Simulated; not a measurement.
# Zr(0001) + 1 layer Sc(0001) / 4.0 Å vacuum / Zr(0001): current against voltage

How does Zr(0001) + 1 layer Sc(0001) / 4.0 Å vacuum / Zr(0001) conduct as the bias rises, and where does the voltage fall?

Program: an electronic-structure code. Level of theory: plane-wave DFT, PBE, PAW files; density and current solved under bias between two reservoirs (Landauer), atoms on ideal sites; PAW set soft_1. Results are calculated unless marked as measured.

## (1) Starting point

The cell holds 21 atoms: 20 Zr and 1 Sc. Its edges and angles: a = 3.232 Å, b = 3.232 Å, c = 66.990 Å, α = 90.0°, β = 90.0°, γ = 120.0°. It derives from Zr and Sc. Regions: left lead, 11 atoms (10 Zr and 1 Sc); right lead, 10 atoms (10 Zr). Vacuum lies along c.

## (2) The bias sweep

The density is solved on a 7×7 mesh with one point along the slab's normal, since vacuum closes the cell; the transmission takes a finer 16×16 mesh, because tunnelling weighs small parts of the zone. The current is taken at 300 K, and the energy step of 0.036 eV resolves that Fermi function; the density is filled with the wider smearing of 0.1 eV, which the coarser mesh needs. The outer part of each lead acts as a reservoir. Both signs of the bias are run because the two electrodes differ.

input.yaml reads:

```yaml
crystal:
  lattice:
    - [3.232, 0.0, 0.0]
    - [-1.616, 2.798994105, 0.0]
    - [0.0, 0.0, 66.9900837438]
  atoms:
    - { symbol: Zr, position: [0.3333333333, 0.6666666667, 0.1044930773] }
    - { symbol: Zr, position: [0.6666666667, 0.3333333333, 0.1429092108] }
    - { symbol: Zr, position: [0.3333333333, 0.6666666667, 0.1813253443] }
    - { symbol: Zr, position: [0.6666666667, 0.3333333333, 0.2197414778] }
    - { symbol: Zr, position: [0.3333333333, 0.6666666667, 0.2581576113] }
    - { symbol: Zr, position: [0.6666666667, 0.3333333333, 0.2965737448] }
    - { symbol: Zr, position: [0.3333333333, 0.6666666667, 0.3349898783] }
    - { symbol: Zr, position: [0.6666666667, 0.3333333333, 0.3734060118] }
    - { symbol: Zr, position: [0.3333333333, 0.6666666667, 0.4118221453] }
    - { symbol: Zr, position: [0.6666666667, 0.3333333333, 0.4502382788] }
    - { symbol: Sc, position: [0.3333333333, 0.6666666667, 0.4900513913] }
    - { symbol: Zr, position: [0.3333333333, 0.6666666667, 0.5497617212] }
    - { symbol: Zr, position: [0.6666666667, 0.3333333333, 0.5881778547] }
    - { symbol: Zr, position: [0.3333333333, 0.6666666667, 0.6265939882] }
    - { symbol: Zr, position: [0.6666666667, 0.3333333333, 0.6650101217] }
    - { symbol: Zr, position: [0.3333333333, 0.6666666667, 0.7034262552] }
    - { symbol: Zr, position: [0.6666666667, 0.3333333333, 0.7418423887] }
    - { symbol: Zr, position: [0.3333333333, 0.6666666667, 0.7802585222] }
    - { symbol: Zr, position: [0.6666666667, 0.3333333333, 0.8186746557] }
    - { symbol: Zr, position: [0.3333333333, 0.6666666667, 0.8570907892] }
    - { symbol: Zr, position: [0.6666666667, 0.3333333333, 0.8955069227] }
kpoints:
  mp_grid: { grid: [7, 7, 1] }
hamiltonian:
  xc: pbe
  pseudopotentials: { kind: paw, paw: { folder: soft_1 } }
scf:
  occupations: { method: fermi_dirac, width: 0.1 }
  max_iter: 80
output:
  current_voltage:
    leads: [[4, 6], [15, 17]]
    bias: [0.5, -0.5, 1.0, -1.0]
    kmesh: [16, 16]
    de: 0.036
    electrode_ends: [10, 11]
  write_potential: true
  write_density: true
  volumetric_format: npy
  elf: true
```

Run with:

```console
> dft run input.yaml --threads 4 --pin off --max-ram 15360MiB --backend cpu --events-out ev --progress --plain --runs-dir out
```

Numbers of over 12 decimals in the logs are rounded to 6 here.

The log of the run:

```text
Engine: dft, aarch64-unknown-linux-gnu
Pseudopotentials: kind: paw
Pseudopotential: Zr, paw, valence charge 12, recommended cutoff 420 eV (normal), soft_1/Zr.paw
Pseudopotential: Sc, paw, valence charge 11, recommended cutoff 420 eV (normal), soft_1/Sc.paw
Functional definition: PBE
  parameter kappa = 0.804
  parameter beta = 0.066725
  exchange = pbe_x(kappa = kappa, mu = beta*pi^2/3)
  correlation = pbe_c(beta = beta)
Crystal: 21 atoms, lattice volume = 606.016 Å³
Basis set: ecut = 420 eV, 12079 PW (Γ)
Bands: 151, of which v1, the nominal top of the filled ones, is band 126 counted from 1 (125 counted from 0)
Symmetry: 6 space group operations
Space group: P3m1 (ITA 156), of the structure as read, at distance tolerance 8.5e-5 Å
k-points: 8 of 49 (time reversal used)
Non-local potential: Zr, projectors of the file, l = 0: 3, l = 1: 2, l = 2: 2, l = 3: 1
Non-local potential: Sc, projectors of the file, l = 0: 3, l = 1: 2, l = 2: 3, l = 3: 1
PAW form: soft (Blöchl's): semilocal exchange-correlation on the pseudo side does not see the compensation charge
PAW one-centre angular grid: Zr, 590 points (default); XC on 64 Gauss nodes
PAW one-centre angular grid: Sc, 590 points (default); XC on 64 Gauss nodes
Initial density: superposition of atomic densities (neutral atoms: chi_scale 0, normalization atom)
Initial wavefunctions: pseudopotential atomic-orbital guess
Functional: x = pbe(κ = 0.804, μ = 0.219515), c = pbe(β = 0.066725)
SCF iter   1: F=—  HF=-85817.217033 eV  |F-HF|=—  |Δ(HF+E_count)|=         —  Δρ=3.58e-2  dr2=3.35e2  ethr=3.10e-3  ⟨swp⟩=10.6  Hψ=5824  notcnv=0
preconditioner: auto → LDOS  [metal: Δε(μ)=0.004 eV  Ē_g=2.619 eV  σ=0.100 eV  W_gap=0.01  n_scr=140 (ndim 8)  ℏωp=13.7 eV  f_vac=0.147  D(μ)=32.43/eV (n_scr^D=336)  β→1.0]
SCF iter   2: F=—  HF=-85818.295439 eV  |F-HF|=—  |Δ(HF+E_count)|=    1.08e0  Δρ=3.54e-2  dr2=1.15e3  ethr=3.10e-3  ⟨swp⟩=10.8  Hψ=6544  notcnv=0  recentre
SCF iter   3: F=—  HF=-85811.776591 eV  |F-HF|=—  |Δ(HF+E_count)|=    6.52e0  Δρ=1.81e-2  dr2=7.74e1  ethr=3.10e-3  ⟨swp⟩=11.4  Hψ=6575  notcnv=0  defer=1
SCF iter   4: F=—  HF=-85810.821456 eV  |F-HF|=—  |Δ(HF+E_count)|=   9.55e-1  Δρ=8.54e-3  dr2=5.43e1  ethr=3.10e-3  ⟨swp⟩=5.6  Hψ=2785  notcnv=0
SCF iter   5: F=—  HF=-85810.665116 eV  |F-HF|=—  |Δ(HF+E_count)|=   1.56e-1  Δρ=4.41e-3  dr2=1.48e1  ethr=3.10e-3  ⟨swp⟩=1.2  Hψ=1284  notcnv=0
SCF iter   6: F=—  HF=-85810.576903 eV  |F-HF|=—  |Δ(HF+E_count)|=   8.82e-2  Δρ=7.93e-4  dr2=4.48e-2  ethr=3.10e-3  ⟨swp⟩=1.0  Hψ=1231  notcnv=0
SCF iter   7: F=—  HF=-85810.573256 eV  |F-HF|=—  |Δ(HF+E_count)|=   3.65e-3  Δρ=3.46e-4  dr2=3.11e-2  ethr=1.78e-5  ⟨swp⟩=4.8  Hψ=2170  notcnv=0
SCF iter   8: F=—  HF=-85810.573452 eV  |F-HF|=—  |Δ(HF+E_count)|=   1.96e-4  Δρ=1.66e-4  dr2=9.55e-3  ethr=1.24e-5  ⟨swp⟩=2.9  Hψ=1591  notcnv=0
SCF iter   9: F=—  HF=-85810.573492 eV  |F-HF|=—  |Δ(HF+E_count)|=   4.01e-5  Δρ=8.44e-5  dr2=5.23e-3  ethr=3.80e-6  ⟨swp⟩=3.0  Hψ=1611  notcnv=0
SCF iter  10: F=—  HF=-85810.573509 eV  |F-HF|=—  |Δ(HF+E_count)|=   1.69e-5  Δρ=4.60e-5  dr2=1.61e-3  ethr=2.08e-6  ⟨swp⟩=1.5  Hψ=1263  notcnv=0
SCF iter  11: F=—  HF=-85810.573498 eV  |F-HF|=—  |Δ(HF+E_count)|=   1.08e-5  Δρ=6.96e-6  dr2=1.74e-5  ethr=6.43e-7  ⟨swp⟩=2.8  Hψ=1377  notcnv=0
SCF iter  12: F=—  HF=-85810.573052 eV  |F-HF|=—  |Δ(HF+E_count)|=   4.46e-4  Δρ=2.46e-6  dr2=2.56e-7  ethr=6.91e-9  ⟨swp⟩=9.2  Hψ=2394  notcnv=1
SCF iter  13: F=-85810.573051 eV  HF=-85810.573051 eV  |F-HF|=2.99e-8  |Δ(HF+E_count)|=   4.91e-7  Δρ=1.42e-6  dr2=4.00e-8  ethr=3.98e-11  ⟨swp⟩=19.2  Hψ=5087  notcnv=0
SCF 1 converged in 13 iterations: F = -85810.573051 eV  dr2 = 4.00e-8
  greatest PAW one-centre occupation: 0.998 electrons in one spin orbital (limit 2), on the Sc atom at site 10 (counted from 0), in its partial waves of l = 0
bias +0 V, iteration  1: dr2 1.43e-1 eV, mean Fermi level 10.3685 eV
bias +0 V, iteration  2: dr2 1.85e-3 eV, mean Fermi level 10.3684 eV
bias +0 V, iteration  3: dr2 1.35e-4 eV, mean Fermi level 10.3703 eV
bias +0 V, iteration  4: dr2 1.45e-5 eV, mean Fermi level 10.3703 eV
bias +0 V, iteration  5: dr2 1.96e-6 eV, mean Fermi level 10.3703 eV
bias +0 V, iteration  6: dr2 1.83e-7 eV, mean Fermi level 10.3703 eV
bias +0 V, iteration  7: dr2 2.72e-8 eV, mean Fermi level 10.3704 eV
bias +0.5 V, iteration  1: dr2 5.77e2 eV, mean Fermi level 10.3216 eV
bias +0.5 V, iteration  2: dr2 1.06e1 eV, mean Fermi level 10.3727 eV
bias +0.5 V, iteration  3: dr2 1.60e0 eV, mean Fermi level 10.3675 eV
bias +0.5 V, iteration  4: dr2 8.67e-3 eV, mean Fermi level 10.3690 eV
bias +0.5 V, iteration  5: dr2 1.05e-3 eV, mean Fermi level 10.3692 eV
bias +0.5 V, iteration  6: dr2 3.51e-4 eV, mean Fermi level 10.3690 eV
bias +0.5 V, iteration  7: dr2 2.70e-5 eV, mean Fermi level 10.3691 eV
bias +0.5 V, iteration  8: dr2 6.75e-6 eV, mean Fermi level 10.3692 eV
bias +0.5 V, iteration  9: dr2 9.49e-7 eV, mean Fermi level 10.3692 eV
bias +0.5 V, iteration 10: dr2 3.79e-8 eV, mean Fermi level 10.3692 eV
bias -0.5 V, iteration  1: dr2 2.72e0 eV, mean Fermi level 10.3798 eV
bias -0.5 V, iteration  2: dr2 3.69e-1 eV, mean Fermi level 10.3792 eV
bias -0.5 V, iteration  3: dr2 2.13e-2 eV, mean Fermi level 10.3794 eV
bias -0.5 V, iteration  4: dr2 3.26e-3 eV, mean Fermi level 10.3797 eV
bias -0.5 V, iteration  5: dr2 2.38e-4 eV, mean Fermi level 10.3794 eV
bias -0.5 V, iteration  6: dr2 1.09e-5 eV, mean Fermi level 10.3795 eV
bias -0.5 V, iteration  7: dr2 2.46e-6 eV, mean Fermi level 10.3795 eV
bias -0.5 V, iteration  8: dr2 1.94e-7 eV, mean Fermi level 10.3795 eV
bias -0.5 V, iteration  9: dr2 1.13e-8 eV, mean Fermi level 10.3795 eV
bias +1 V, iteration  1: dr2 1.29e1 eV, mean Fermi level 10.3663 eV
bias +1 V, iteration  2: dr2 7.79e-1 eV, mean Fermi level 10.3641 eV
bias +1 V, iteration  3: dr2 6.39e-2 eV, mean Fermi level 10.3638 eV
bias +1 V, iteration  4: dr2 7.87e-2 eV, mean Fermi level 10.3638 eV
bias +1 V, iteration  5: dr2 8.96e-3 eV, mean Fermi level 10.3643 eV
bias +1 V, iteration  6: dr2 4.76e-4 eV, mean Fermi level 10.3635 eV
bias +1 V, iteration  7: dr2 1.55e-4 eV, mean Fermi level 10.3640 eV
bias +1 V, iteration  8: dr2 3.62e-5 eV, mean Fermi level 10.3642 eV
bias +1 V, iteration  9: dr2 5.59e-6 eV, mean Fermi level 10.3641 eV
bias +1 V, iteration 10: dr2 4.49e-7 eV, mean Fermi level 10.3641 eV
bias +1 V, iteration 11: dr2 1.38e-7 eV, mean Fermi level 10.3641 eV
bias +1 V, iteration 12: dr2 1.35e-8 eV, mean Fermi level 10.3641 eV
bias -1 V, iteration  1: dr2 1.51e0 eV, mean Fermi level 10.3734 eV
bias -1 V, iteration  2: dr2 3.38e-1 eV, mean Fermi level 10.3741 eV
bias -1 V, iteration  3: dr2 9.73e-2 eV, mean Fermi level 10.3748 eV
bias -1 V, iteration  4: dr2 7.27e-2 eV, mean Fermi level 10.3733 eV
bias -1 V, iteration  5: dr2 3.06e-3 eV, mean Fermi level 10.3739 eV
bias -1 V, iteration  6: dr2 1.85e-3 eV, mean Fermi level 10.3737 eV
bias -1 V, iteration  7: dr2 5.03e-5 eV, mean Fermi level 10.3737 eV
bias -1 V, iteration  8: dr2 1.34e-5 eV, mean Fermi level 10.3737 eV
bias -1 V, iteration  9: dr2 1.06e-6 eV, mean Fermi level 10.3737 eV
bias -1 V, iteration 10: dr2 3.85e-8 eV, mean Fermi level 10.3737 eV
transmission: 123 of 1230 steps passed
transmission: 246 of 1230 steps passed
[...]
transmission: 1230 of 1230 steps passed
WARN: The output density's exchange-correlation potential varies sharply where the density is thin. Do not read a vacuum level from v_tot or v_xc, or from such a field of the output density. On a cell that repeats whose density bears no net charge and no dipole along the vacuum's axis use v_es (v_loc + v_h of the components); under efield.dipole_correction with no amplitude use v_es + v_field, which holds any externa [...]
SCF converged after 13 iterations
Free energy (F): -85810.573051 eV
Harris-Foulkes:  -85810.573051 eV  (|F-HF|=2.99e-8)
Internal energy: -85809.664850 eV  (E = F + TS)
E sigma→0 (E₀):  -85810.118951 eV
Entropy (-TS):   -0.908202 eV (-43.248 meV/atom)
Fermi energy:    10.373128 eV
--- Per-component energies (eV) ---
  E_band       = -2964.226786
  E_kinetic    = 6509.963270
  E_local      = -192798.544940  (includes V_loc(G=0)·N_el)
  E_nonlocal   = 1646.214049
  E_hartree    = 93742.276623
  E_xc         = -3169.969392
  E_vxc        = -3748.511526  (∫ρ·V_xc dr)
  E_paw        = -60268.493714  (= ΣΔE_a)
  E_vpaw       = -2057.944766  (= ΣTr[D̂ρ^β])
  E_aug_tail   = -0.000459  (compensation charges beyond the density's cutoff)
  E_ewald      = 68528.889713
  E_smearing   = -0.908202  (= −TS)
  E_closure    = -0.000000  (closes the sum)
  Σ components = -85810.573051   (vs F -85810.573051, Δ=0.00e0)
--- Band table (eV; the first three rows and the last of 8) ---
  k-point 0: bands = [... 122 lower, 11.0736, 11.0777, 11.0777, 11.0782, 11.0782, 11.1560, 11.1560, 11.1566, ... 21 higher]
  k-point 1: bands = [... 122 lower, 10.5191, 10.5361, 10.6388, 10.6460, 10.7157, 10.7226, 10.7764, 10.8587, ... 21 higher]
  k-point 2: bands = [... 122 lower, 9.9180, 10.0220, 10.3159, 10.3179, 10.3342, 10.6261, 10.6612, 10.7046, ... 21 higher]
  k-point 7: bands = [... 122 lower, 9.7213, 9.9609, 10.1213, 10.1731, 10.1994, 10.2287, 10.2913, 10.3221, ... 21 higher]
--- Current–voltage curve ---
  leads      : [4, 6] from 7.00 to 30.16 and [15, 17] from 36.83 to 59.99 Å, reservoirs outside 21.74 and 45.25
  electrodes : end at 32.83 and 36.83 Å
  density    : 300 bands, filled at a thermal energy of 1.000e-1 eV; current at 300 K
  bias (V)   current (A)   every other point   every other energy   edges, levels   drop (V)   electrons moved   misfit (meV)   iterations
        +0      0.0000e0            0.0000e0             0.0000e0        0.0000e0     +0.000            0.00e0           39.0   7
      +0.5     1.6385e-6           1.5652e-6            1.6407e-6       8.9729e-8     +0.424          -1.04e-3           78.6   10
      -0.5    -2.1386e-6          -1.4537e-6           -2.1413e-6       7.4404e-8     -0.414           4.32e-3           55.6   9
        +1     5.5750e-6           3.9873e-6            5.5794e-6       1.4654e-6     +0.818          -1.59e-3          122.8   12
        -1    -7.8640e-6          -6.1677e-6           -7.8097e-6       2.6916e-7     -0.814           7.33e-3           93.9   10
  At 0 V the conductance is 7.8475e-6 S, 8.6748e13 S/m².
```

The job ended after 19 min (4 threads of Arm Neoverse V1, shared host; peak memory 4.3 GiB; 69 min of CPU time).

The column dr2 measures how far the density is from self-consistency, as an energy; F and HF (Harris–Foulkes) agree once it is small.

Numbers from this step:

| Quantity | Value |
| --- | --- |
| free energy | -85810.5731 eV |
| energy at zero smearing | -85810.1190 eV |
| Fermi energy | 10.37 eV |
| conductance at 0 V | 8.67e13 S/m² |
| conductance at 0 V per cell | 0.1013 G₀ |
| current at 0.5 V | 1.64e-6 A |
| voltage drop at 0.5 V | 0.4236 V |
| current at -0.5 V | -2.14e-6 A |
| voltage drop at -0.5 V | -0.4141 V |
| current at 1 V | 5.58e-6 A |
| voltage drop at 1 V | 0.8185 V |
| current at -1 V | -7.86e-6 A |
| voltage drop at -1 V | -0.8140 V |
| cell area | 9.046 Å² |
| I/V at the lowest positive bias, per cell | 0.04229 G₀ |

Cell area 9.046 Å². Table of current through one cell, I by bias:

```tsv
bias (V)	current through one cell, I (μA)
-1.000	-7.86
-0.500	-2.14
0.000	0
0.500	1.64
1.000	5.58
```

Curves for up to five of the biases; the window between the two Fermi levels is ±V/2. The transmission per spin, zone mean by energy, zero at the mean Fermi level; read off at these points:

```tsv
energy (eV)	0 V	0.5 V	-0.5 V	1 V	-1 V
-0.792	-	-	-	0.0212	0.105
-0.720	-	-	-	0.00151	0.0624
-0.648	-	-	-	0.00574	0.0347
-0.540	-	0.0390	0.0766	0.0572	0.0304
-0.468	-	0.0412	0.0315	0.0508	0.0506
-0.396	-	0.0619	0.0386	0.0789	0.0834
-0.324	-	0.0419	0.0440	0.0793	0.116
-0.252	0.0444	0.0669	0.0739	0.0951	0.120
-0.144	0.0821	0.0455	0.00644	0.153	0.178
-0.072	0.0900	0.0206	0.0397	0.168	0.187
0.000	0.0939	0.0262	0.0504	0.0990	0.137
0.072	0.116	0.0405	0.0411	0.0926	0.0799
0.144	0.163	0.0574	0.0789	0.0336	0.0522
0.252	0.220	0.0840	0.0635	0.0240	0.0379
0.324	-	0.134	0.0994	0.0266	0.0851
0.396	-	0.146	0.136	0.0365	0.0657
0.468	-	0.269	0.223	0.0267	0.0330
0.540	-	0.273	0.181	0.0281	0.0269
0.648	-	-	-	0.110	0.0748
0.720	-	-	-	0.166	0.0824
0.792	-	-	-	0.112	0.112
```

Table of open channels of the leads at 0 V, zone mean by energy, zero at the Fermi level:

```tsv
energy (eV)	channels left	channels right
-0.288	0.551	0.457
-0.252	0.363	0.363
-0.216	0.387	0.387
-0.180	0.469	0.469
-0.144	0.516	0.516
-0.108	0.656	0.656
-0.072	0.656	0.656
-0.036	0.656	0.680
0.000	0.703	0.703
0.036	0.703	0.711
0.072	0.711	0.707
0.108	0.805	0.805
0.144	0.898	0.898
0.180	1.09	1.09
0.216	1.23	1.23
0.252	1.32	1.32
0.288	1.25	1.30
```

Table of Hartree potential energy less that at 0 V, planar mean by z:

```tsv
z (Å)	0.5 V (eV)	-0.5 V (eV)	1 V (eV)	-1 V (eV)
2.5	0.134	-0.129	0.268	-0.267
5.0	0.249	-0.242	0.495	-0.497
7.5	0.249	-0.241	0.494	-0.497
10.0	0.248	-0.240	0.493	-0.495
12.5	0.247	-0.238	0.490	-0.492
15.0	0.243	-0.233	0.481	-0.482
17.5	0.238	-0.224	0.469	-0.461
20.0	0.229	-0.213	0.446	-0.435
22.5	0.211	-0.205	0.409	-0.398
25.0	0.206	-0.192	0.407	-0.380
27.5	0.183	-0.183	0.349	-0.335
30.0	0.0921	-0.153	0.190	-0.248
32.5	0.103	-0.152	0.150	-0.200
35.0	-0.120	0.0178	-0.230	0.0329
37.5	-0.123	0.110	-0.258	0.282
40.0	-0.167	0.175	-0.306	0.362
42.5	-0.191	0.198	-0.357	0.391
45.0	-0.208	0.213	-0.402	0.416
47.5	-0.220	0.232	-0.431	0.444
50.0	-0.236	0.243	-0.467	0.476
52.5	-0.245	0.253	-0.491	0.492
55.0	-0.249	0.258	-0.502	0.501
57.5	-0.250	0.258	-0.504	0.502
60.0	-0.250	0.258	-0.504	0.502
62.5	-0.237	0.244	-0.474	0.474
65.0	-0.111	0.117	-0.221	0.222
```

Electrostatic potential energy in the ca plane at fractional y = 0.667, with atoms of Zr and Sc within 0.2 Å of it. With pseudopotentials it is smooth inside the atoms' cores, unlike the true potential.

Ten even steps from '0' (-48 eV) to '9' (13 eV), each cell a mean:
```
99876689999999998766899999999999999999999987
99876689999999998766799999999999999999999986
99987889988778999877899988789999999877899988
89999999974225899999999864357999998522379999
79999999850002699999999740026899996200058999
79999999840002699999999730026899986200048999
89999999863114799999999863247999997411368999
99988889987668999888899987788999999866789998
```
Columns run along c (16.0 Å, from fractional 0.35 to 0.59 of the cell; values clipped at the 3rd and 97th percentile), rows up along a (3.2 Å). Atoms in or near the plane, at fractional coordinates: Zr at (0.41, 0.33), Sc at (0.49, 0.33), Zr at (0.55, 0.33).

Valence density in the ca plane at fractional y = 0.667, with atoms of Zr and Sc within 0.2 Å of it. It is the smooth field of the valence electrons, not physical close to the nuclei.

Ten steps, logarithmic in the rise over the least value, from '0' (0.0 e/Å³) to '9' (7.7 e/Å³), each cell a mean:
```
12234432112222112344321111110000001122221234
12244432112222112344321111110000001122221234
21233322223443212333211123321000001244322223
22222222246775322222211247762000002577642222
42222222358887422222211379985100014788853222
42222222368887422222211379985100014788863222
32222222246776322222211257863000013677742222
21223322224543212233211123421000001345422223
```
Columns run along c (16.0 Å, from fractional 0.35 to 0.59 of the cell), rows up along a (3.2 Å). Atoms in or near the plane, at fractional coordinates: Zr at (0.41, 0.33), Sc at (0.49, 0.33), Zr at (0.55, 0.33).

ELF in the ca plane at fractional y = 0.667, with atoms of Zr and Sc within 0.2 Å of it. It is the smooth field of the valence electrons, not physical close to the nuclei.

Ten even steps from '0' (0.07) to '9' (0.76), each cell a mean:
```
42124411432113431244113542112355542112244113
42135411442223431254213543222455543222344114
22112212212331221122123211210134421133212212
13433333237996224333343037761013202699732443
33777775269579436777872275385002105975962687
33788885279469537888882274286001105964972698
13543344248997225433452047872012102799832554
12212112212442122121123112310134310245312311
```
Columns run along c (16.0 Å, from fractional 0.35 to 0.59 of the cell), rows up along a (3.2 Å). Atoms in or near the plane, at fractional coordinates: Zr at (0.41, 0.33), Sc at (0.49, 0.33), Zr at (0.55, 0.33).

The biased cycles converged, and the potential of a lead differs from one period to the next by at most 123 meV, more than the few hundredths of an eV wanted.

By hand: at 1 V the transmission averages 0.0738 per spin between −V/2 and V/2, so I ≈ G0 T V = 7.748×10⁻⁵ S × 0.0738 × 1 V = 5.7e-6 A, against 5.6e-6 A from the program's sum.

## (3) Differences of the sweep

This step: plane-wave DFT, PBE, PAW files; density and current solved under bias between two reservoirs (Landauer), differences of the sweep; PAW set soft_1.

Table of dI/dV by differences by bias:

```tsv
bias (V)	dI/dV by differences (G0 a cell)
-0.750	0.148
-0.250	0.0552
0.250	0.0423
0.750	0.102
```

Rectification, by row:

```tsv
|V| (V)	I(+V) / |I(-V)|
0.5	0.7661
1	0.7089
```

## (4) Summary of results

| Item | Value |
| --- | --- |
| conductance at 0 V | 8.7e13 S/m² |
| current density at -1 V | -8.69e13 A/m² |
| current density at -0.5 V | -2.36e13 A/m² |
| current density at 0.5 V | 1.81e13 A/m² |
| current density at 1 V | 6.16e13 A/m² |
| voltage drop at 1 V | 0.818 V |

What this shows: The junction passes 6.2e13 A/m² at 1 V and has a conductance of 8.7e13 S/m² at 0 V. With 0.10 G0 per surface cell the junction lies between tunnelling and contact. 81.8 % of the bias falls between the cuts in the two leads at 1 V, the rest at the reservoirs. From 0.5 to 1 V in size, I/V changes by a factor of 1.7 on the positive branch (superlinear) and 1.8 on the negative one (superlinear). The conductance at 0 V is 2.4 times I/V at 0.5 V: the 0 V transmission averaged over ±0.25 eV is 0.11; the step from there to 0.042 is the change of the transmission under bias. The leads' potential fails to repeat by up to 123 meV, more than the few hundredths of an eV wanted. The program's estimate of what unresolved edges and levels may hide is 0.26 times the current at worst; it passes a fifth at 1 V, so those currents, and ratios taken from them, are uncertain by as much. On every other k-point the current differs by up to 32 % (at -0.5 V), so the mesh isn't converged. Sc(0001) is compressed by 2.3 % in plane to fit Zr(0001).

[Logs are printed without paths, hosts, clocks, repeated set-up lines and the standing remarks that a program may print on its own settings, such as how far it seeks lower states.]

[Hosts, paths, dates, database ids (printed as entryN), source tags and the programs' standing remarks are cut or masked in the printed files.]
